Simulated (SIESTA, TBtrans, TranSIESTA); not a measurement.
# Green-function transport: 3 layers of graphene between Ni(111) leads, 2.1 Å off each face, part 2 of 4

How much does the conductance of 3 layers of graphene between Ni(111) leads, 2.1 Å off each face change when one lead's moments are turned? The current runs along the third cell vector; the first and last atoms are layers of the leads.

SIESTA 5.4.2, TranSIESTA 5.4.2 and TBtrans 5.4.2; LDA, numerical atomic orbitals (SZP), PseudoDojo norm-conserving files converted to PSML; Green functions with half-infinite leads (the session's first sound run).

So far. Step 2 (Bulk run of the lead): SIESTA lists orbital radii in bohr. The longest on the lead's atoms, 6.13 bohr, is 3.24 Å, so two such orbitals overlap up to 6.49 Å; the nearest atoms of layers two apart are 14.30 Å apart. The projectors of the pseudopotentials let the Hamiltonian reach a little farther than the overlap.

## (3) Self-consistent junction, 0 V, case parallel

This step: LDA, numerical atomic orbitals (SZP), PseudoDojo norm-conserving files converted to PSML; open system by non-equilibrium Green functions (TranSIESTA 5.4.2).

Now the junction itself. A periodic cycle gives a start, then the density is found from Green functions with open boundaries, summed on a complex contour that starts below the deepest valence shell.

File DEV.fdf:

```
SystemLabel DEV
NumberOfAtoms 25
NumberOfSpecies 2
%block ChemicalSpeciesLabel
  1 28 Ni
  2 6 C
%endblock ChemicalSpeciesLabel
LatticeConstant 1.0 Ang
%block LatticeVectors
  2.489016 0.000000 0.000000
  1.244508 2.155551 0.000000
  0.000000 0.000000 47.440913
%endblock LatticeVectors
AtomicCoordinatesFormat Ang
%block AtomicCoordinatesAndAtomicSpecies
  0.000000 0.000000 1.016136 1
  1.244508 0.718517 3.048409 1
  2.489016 1.437034 5.080682 1
  0.000000 0.000000 7.112955 1
  1.244508 0.718517 9.145228 1
  2.489016 1.437034 11.177501 1
  0.000000 0.000000 13.209774 1
  1.244508 0.718517 15.242047 1
  2.489016 1.437034 17.274320 1
  2.489016 1.437034 19.374320 2
  0.000000 0.000000 19.374320 2
  1.244508 0.718517 22.704320 2
  2.489016 1.437034 22.704320 2
  2.489016 1.437034 26.034320 2
  0.000000 0.000000 26.034320 2
  2.489016 1.437034 28.134320 1
  0.000000 0.000000 30.166593 1
  1.244508 0.718517 32.198866 1
  2.489016 1.437034 34.231139 1
  0.000000 0.000000 36.263412 1
  1.244508 0.718517 38.295685 1
  2.489016 1.437034 40.327958 1
  0.000000 0.000000 42.360231 1
  1.244508 0.718517 44.392504 1
  2.489016 1.437034 46.424777 1
%endblock AtomicCoordinatesAndAtomicSpecies
%block DM.InitSpin
  1 0.70
  2 0.70
  3 0.70
  4 0.70
  5 0.70
  6 0.70
  7 0.70
  8 0.70
  9 0.70
  16 0.70
  17 0.70
  18 0.70
  19 0.70
  20 0.70
  21 0.70
  22 0.70
  23 0.70
  24 0.70
  25 0.70
%endblock DM.InitSpin
XC.Functional LDA
XC.Authors PW92
PAO.BasisSize SZP
PAO.EnergyShift 0.01 Ry
PAO.SplitNorm 0.15
Mesh.Cutoff 300 Ry
ElectronicTemperature 300 K
Spin polarized
MaxSCFIterations 200
SCF.MustConverge true
SCF.DM.Tolerance 0.002
SCF.H.Tolerance 0.03 eV
TS.SCF.DM.Tolerance 0.0001
TS.SCF.H.Tolerance 2.205e-04 Ry
SCF.Mixer.Method Pulay
SCF.Mixer.Weight 0.05
SCF.Mixer.History 10
WriteMullikenPop 1
%block kgrid.MonkhorstPack
  10 0 0 0.0
  0 10 0 0.0
  0 0 2 0.0
%endblock kgrid.MonkhorstPack
%block TS.Elecs
  Left
  Right
%endblock TS.Elecs
%block TS.Elec.Left
  HS ELEC.TSHS
  DM-init bulk
  chemical-potential Left
  semi-inf-direction -A3
  electrode-position 1
  bulk true
  Eta 0.0001 eV
  Out-of-core true
  tbt.Out-of-core false
%endblock TS.Elec.Left
%block TS.Elec.Right
  HS ELEC.TSHS
  DM-init bulk
  chemical-potential Right
  semi-inf-direction +A3
  electrode-position end -1
  bulk true
  Eta 0.0001 eV
  Out-of-core true
  tbt.Out-of-core false
%endblock TS.Elec.Right
%block TS.ChemPots
  Left
  Right
%endblock TS.ChemPots
%block TS.ChemPot.Left
  mu V/2
  contour.eq
    begin
      C-Left
      T-Left
    end
%endblock TS.ChemPot.Left
%block TS.Contour.C-Left
  part circle
  from -130.0 eV + V/2 to -10 kT + V/2
  points 40
  method g-legendre
%endblock TS.Contour.C-Left
%block TS.Contour.T-Left
  part tail
  from prev to inf
  points 10
  method g-fermi
%endblock TS.Contour.T-Left
%block TS.ChemPot.Right
  mu -V/2
  contour.eq
    begin
      C-Right
      T-Right
    end
%endblock TS.ChemPot.Right
%block TS.Contour.C-Right
  part circle
  from -130.0 eV - V/2 to -10 kT - V/2
  points 40
  method g-legendre
%endblock TS.Contour.C-Right
%block TS.Contour.T-Right
  part tail
  from prev to inf
  points 10
  method g-fermi
%endblock TS.Contour.T-Right
TS.Elecs.Neglect.Principal true
TS.Contours.Eq.Pole 2.5 eV
%block TS.Contours.nEq
  neq
%endblock TS.Contours.nEq
%block TS.Contour.nEq.neq
  part line
  from -|V|/2 - 5 kT to |V|/2 + 5 kT
  delta 0.02 eV
  method mid-rule
%endblock TS.Contour.nEq.neq
Diag.ParallelOverK true
SaveElectrostaticPotential true
DM.UseSaveDM true
SolutionMethod transiesta
TS.Voltage 0 eV
TS.SCF.dQ.Converge false
TS.Contours.nEq.Eta 0.005 eV
```

Run with:

```bash
$ OMP_NUM_THREADS=1 mpirun -n 4 siesta DEV.fdf > parallel.scf0.out
```

The program printed:

```text
[set-up: chosen lines alone; mixer, timer, moment and ruler lines and repeats of a warning are left out throughout]
                           *  WELCOME TO SIESTA  *
reinit: Reading from file DEV.fdf
reinit: System Label: DEV
Semicore shell(s) with  8 electrons included in the valence for Ni
# WARNING: This information might be incomplete!
siesta: System type = bulk
initatomlists: Number of atoms, orbitals, and projectors:     25   301   390
redata: Spin configuration                          = collinear
redata: Mesh Cutoff                                 =   300.0000 Ry
redata: Max. number of SCF Iter                     =      200
Total number of electrons:   366.000000
siesta: k-grid: Number of k-points = 116
Electrode: Left has very few k-points in the semi-infinite direction, at least 20 is recommended.
ts: Voltage                                         =    0.0000 Volts
ts: Electronic temperature                          =  300.000000 K
ts: Solution method                                 =    BTD
ts:           >> Electrodes <<
ts: >> Left
ts:   Semi-infinite direction for electrode         = negative wrt. E3
ts:   Chemical shift                                =    0.000000 eV
ts:   Electronic temperature                        =  300.000000 K
ts:   Bulk H, S in electrode region                 =    T
ts: >> Right
ts:   Semi-infinite direction for electrode         = positive wrt. E3
ts:   Chemical shift                                =    0.000000 eV
ts:   Electronic temperature                        =  300.000000 K
ts:   Bulk H, S in electrode region                 =    T
ts:            >> Residual contour <<
ts:    Number of poles                              =   16
ts:          >> Equilibrium contour <<
 Left principal cell is perfect!
 Right principal cell is perfect!
Attempting to read DM, EDM from TSDE file... Failed...
Attempting to read DM from file... Failed...
transiesta: Initialization run using siesta
InitMesh: MESH = 24 x 24 x 500 = 288000
InitMesh: Mesh cutoff (required, used) =   300.000   306.998 Ry
[...]
iscf     Eharris(eV)        E_KS(eV)     FreeEng(eV)     dDmax    Ef(eV) dHmax(eV)
   scf:    1   -85926.954314   -87057.872340   -87057.924528  0.910585 -1.395930567.878458
   scf:    2   351364.899229    53659.587275    53659.555468  1.017798 12.101373**********
   scf:    3   -67717.800071   -85214.401554   -85214.467633  1.038613 -2.367126951.584750
   scf:    4   -71920.131935   -82724.593327   -82724.648205  0.457162 -1.181206918.564025
   scf:    5   -76440.669313   -84167.014598   -84167.071412  0.269659 -1.165471740.555709
   scf:    6   -80206.895477   -85420.339997   -85420.411194  0.388598 -1.403785999.366268
   scf:    7   -87633.128224   -87281.914042   -87281.992720  0.249482 -1.631157420.271921
   scf:    8   -87588.442437   -87552.629031   -87552.696556  0.122481 -1.729141162.223571
   scf:    9   -87599.356386   -87592.103085   -87592.175199  0.064495 -1.904596 81.222756
   scf:   10   -87535.518983   -87583.364684   -87583.435415  0.057206 -2.066301 74.346785
   scf:   11   -87580.237964   -87586.764046   -87586.836669  0.043601 -2.268496107.542401
   scf:   12   -87585.328071   -87612.655415   -87612.730296  0.048592 -2.446885 71.546907
[... 83 further cycles ...]
ts-scf:   13  -104750.589985  -104750.593250  -104750.593250  0.000131 -3.914368  0.147675
ts-q:         D        E1        C1        E2        C2         dQ    Qup-Qdn
ts-q:   149.795   107.795     0.203   107.795     0.204 -0.169E-02  0.130E+02
ts-scf:   14  -104750.597580  -104750.595498  -104750.595498  0.000086 -3.914368  0.165022
ts-q:   149.796   107.795     0.203   107.795     0.204 -0.926E-03  0.130E+02
ts-scf:   15  -104750.604097  -104750.599667  -104750.599667  0.000068 -3.914368  0.079247
ts-q:   149.796   107.795     0.203   107.795     0.204 -0.508E-03  0.130E+02
ts-scf:   16  -104750.606792  -104750.603157  -104750.603157  0.000020 -3.914368  0.051262
ts-q:   149.797   107.795     0.203   107.795     0.204 -0.442E-03  0.130E+02
ts-scf:   17  -104750.605104  -104750.604119  -104750.604119  0.000045 -3.914368  0.043840
ts-q:   149.797   107.795     0.203   107.795     0.204 -0.152E-03  0.130E+02
ts-scf:   18  -104750.604194  -104750.604109  -104750.604109  0.000051 -3.914368  0.016931
ts-q:   149.797   107.795     0.203   107.795     0.204  0.111E-03  0.130E+02
ts-scf:   19  -104750.604484  -104750.604255  -104750.604255  0.000026 -3.914368  0.011323
ts-q:   149.797   107.795     0.203   107.795     0.204 -0.409E-04  0.130E+02
ts-scf:   20  -104750.603358  -104750.603832  -104750.603832  0.000009 -3.914368  0.004775
ts-q:   149.797   107.795     0.203   107.795     0.204 -0.362E-04  0.130E+02
ts-scf:   21  -104750.603259  -104750.603544  -104750.603544  0.000006 -3.914368  0.005494
ts-q:   149.797   107.795     0.203   107.795     0.204 -0.349E-04  0.130E+02
ts-scf:   22  -104750.603113  -104750.603328  -104750.603328  0.000011 -3.914368  0.005007
ts-q:   149.797   107.795     0.203   107.795     0.204 -0.332E-04  0.130E+02
ts-scf:   23  -104750.603197  -104750.603262  -104750.603262  0.000002 -3.914368  0.004899
ts-q:   149.797   107.795     0.203   107.795     0.204 -0.186E-04  0.130E+02
ts-scf:   24  -104750.602514  -104750.602886  -104750.602886  0.000016 -3.914368  0.002561
SCF Convergence by DM+H criterion
max |DM_out - DM_in|         :     0.0000155135
max |H_out - H_in|      (eV) :     0.0025607576
     Q(TS) - Q(dev)          :    -0.0000185714
SCF cycle converged after 24 iterations
[...]
siesta: E_KS(eV) =           -87627.1961
[...]
Max    0.785154    constrained
[...]
Max    0.785154    constrained
[...]
transiesta: Charge distribution, target =    366.00000
Total charge                  [Q]  :    189.51710    176.48288    365.99998
Device                        [D]  :     77.17598     72.62103
Left                          [E1] :    56.01431     51.78102
Left                 / device [C1] :     0.10342      0.09984
Right                         [E2] :    56.01431     51.78102
Right                / device [C2] :     0.10430      0.10008
Other                         [O]  :      0.10477      0.09989
Excess charge                [dQ]  : -1.85714E-05
[...]
siesta: Final energy (eV):
siesta:  Band Struct. =  -13188.014408
siesta:       Kinetic =   41829.362313
siesta:       Hartree =  157852.300133
siesta:         Edftu =       0.000000
siesta:       Eso     =       0.000000
siesta:    Ext. field =       0.000000
siesta:         Exch. =  -10476.858611
siesta:         Corr. =    -846.456217
siesta:     Bulk bias =       0.000000
siesta:   Exch.-corr. =  -11323.314828
siesta:  Ion-electron = -358898.122303
siesta:       Ion-ion =   82912.578573
siesta:       Ekinion =       0.000000
siesta: D3 dispersion =       0.000000
siesta:         Total =  -87627.196112
ts:         E-dN  =       0.000000
ts:     Band Stru =   -5063.036193
ts:       Kinetic =   15827.508900
ts:      Ion-elec = -350019.675664
ts:         Total = -104750.602886
siesta:         Fermi =      -3.914368
siesta: Atomic forces (eV/Ang):
siesta:      1   -0.000000    0.000000    0.000551
siesta:      2    0.000000   -0.000000   -0.003186
siesta:      3    0.000000   -0.000000    0.003095
siesta:      4    0.000000   -0.000000   -0.006581
siesta:      5   -0.000000    0.000000   -0.018673
siesta:      6    0.000000    0.000000    0.041348
siesta:      7   -0.000000    0.000000    0.069126
siesta:      8   -0.000000   -0.000000   -0.044712
siesta:      9    0.000000   -0.000000    0.560945
siesta:     10    0.000000    0.000001   -0.348217
siesta:     11   -0.000000   -0.000001   -0.785154
siesta:     12    0.000000    0.000001    0.000178
siesta:     13   -0.000000   -0.000001   -0.001111
siesta:     14    0.000000    0.000001    0.341033
siesta:     15   -0.000000   -0.000001    0.752599
siesta:     16    0.000000    0.000000   -0.558987
siesta:     17    0.000000   -0.000000    0.054563
siesta:     18    0.000000    0.000000   -0.039443
siesta:     19   -0.000000   -0.000000   -0.006510
siesta:     20    0.000000   -0.000000   -0.040215
siesta:     21   -0.000000   -0.000000    0.006622
siesta:     22   -0.000000    0.000000    0.006540
siesta:     23   -0.000000    0.000000   -0.003109
siesta:     24   -0.000000   -0.000000    0.003172
siesta:     25    0.000000   -0.000000   -0.000565
siesta: ----------------------------------------
siesta:    Tot   -0.000000   -0.000000   -0.016690
[...]
WARNING: BASIS_ENTHALPY and BASIS_HARRIS_ENTHALPY files are deprecated. They will be removed in future releases.
[...]
Mulliken Atomic Populations:
Atom #   charge [q] valence [e]      Sz [e]  Species
     1     0.000007   17.999993    0.706364  Ni
     2    -0.000014   18.000014    0.706360  Ni
     3     0.000007   17.999993    0.706364  Ni
     4     0.000007   17.999993    0.706364  Ni
     5     0.000073   17.999927    0.706360  Ni
     6     0.000623   17.999377    0.705713  Ni
     7    -0.007538   18.007538    0.691204  Ni
     8    -0.058191   18.058191    0.683804  Ni
     9     0.365051   17.634949    0.554063  Ni
    10    -0.157390    4.157390   -0.024878  C
    11    -0.133807    4.133807    0.031313  C
    12    -0.008995    4.008995    0.003868  C
    13    -0.008974    4.008974    0.001302  C
    14    -0.157739    4.157739   -0.025351  C
    15    -0.131974    4.131974    0.025651  C
    16     0.364169   17.635831    0.532942  Ni
    17    -0.058871   18.058871    0.671113  Ni
    18    -0.004456   18.004456    0.709243  Ni
    19    -0.002112   18.002112    0.704581  Ni
    20     0.000130   17.999870    0.706011  Ni
    21     0.000006   17.999994    0.706387  Ni
    22     0.000007   17.999993    0.706364  Ni
    23     0.000007   17.999993    0.706364  Ni
    24    -0.000014   18.000014    0.706360  Ni
    25     0.000007   17.999993    0.706364  Ni
-------------------------------------------
 Total     0.000019               13.034227
[...]
Job completed
Job completed
```

Run time: 14 min. Hardware: 4 MPI ranks of Arm Neoverse V1, shared host; peak memory 0.93 GiB.

This step gave:

```
orbitals                         : 301
excess charge of the open region : -1.86e-5 e
```

Mulliken moment by element, in μB:

| element | atoms | mean | spread (r.m.s.) | least | largest |
| --- | --- | --- | --- | --- | --- |
| Ni | 19 | 0.685 | 0.049 | 0.533 | 0.709 |
| C | 6 | 0.002 | 0.022 | -0.026 | 0.032 |

The atoms farthest from the mean of their element:

```
atom        x, y, z (Å)  Mulliken moment (μB)
Ni16  2.49, 1.44, 28.13                 0.533
 Ni9  2.49, 1.44, 17.27                 0.555
 C11  0.00, 0.00, 19.37                 0.032
 C14  2.49, 1.44, 26.03                -0.026
 C10  2.49, 1.44, 19.37                -0.025
 C15  0.00, 0.00, 26.03                 0.026
Ni18  1.24, 0.72, 32.20                 0.709
 Ni1   0.00, 0.00, 1.02                 0.706
```

The open region is not held to a fixed charge; it ends 1.9e-5 electron under neutrality, which is small.

[end of part 2 of 4]

[Logs are printed without paths, hosts, clocks, repeated set-up lines and the standing remarks that a program may print on its own settings, such as how far it seeks lower states.]

[Hosts, paths, dates, database ids (printed as entryN), source tags and the programs' standing remarks are cut or masked in the printed files.]

[The hand estimate by Mott's formula is printed only where it lies within 25 % of the full integral.]
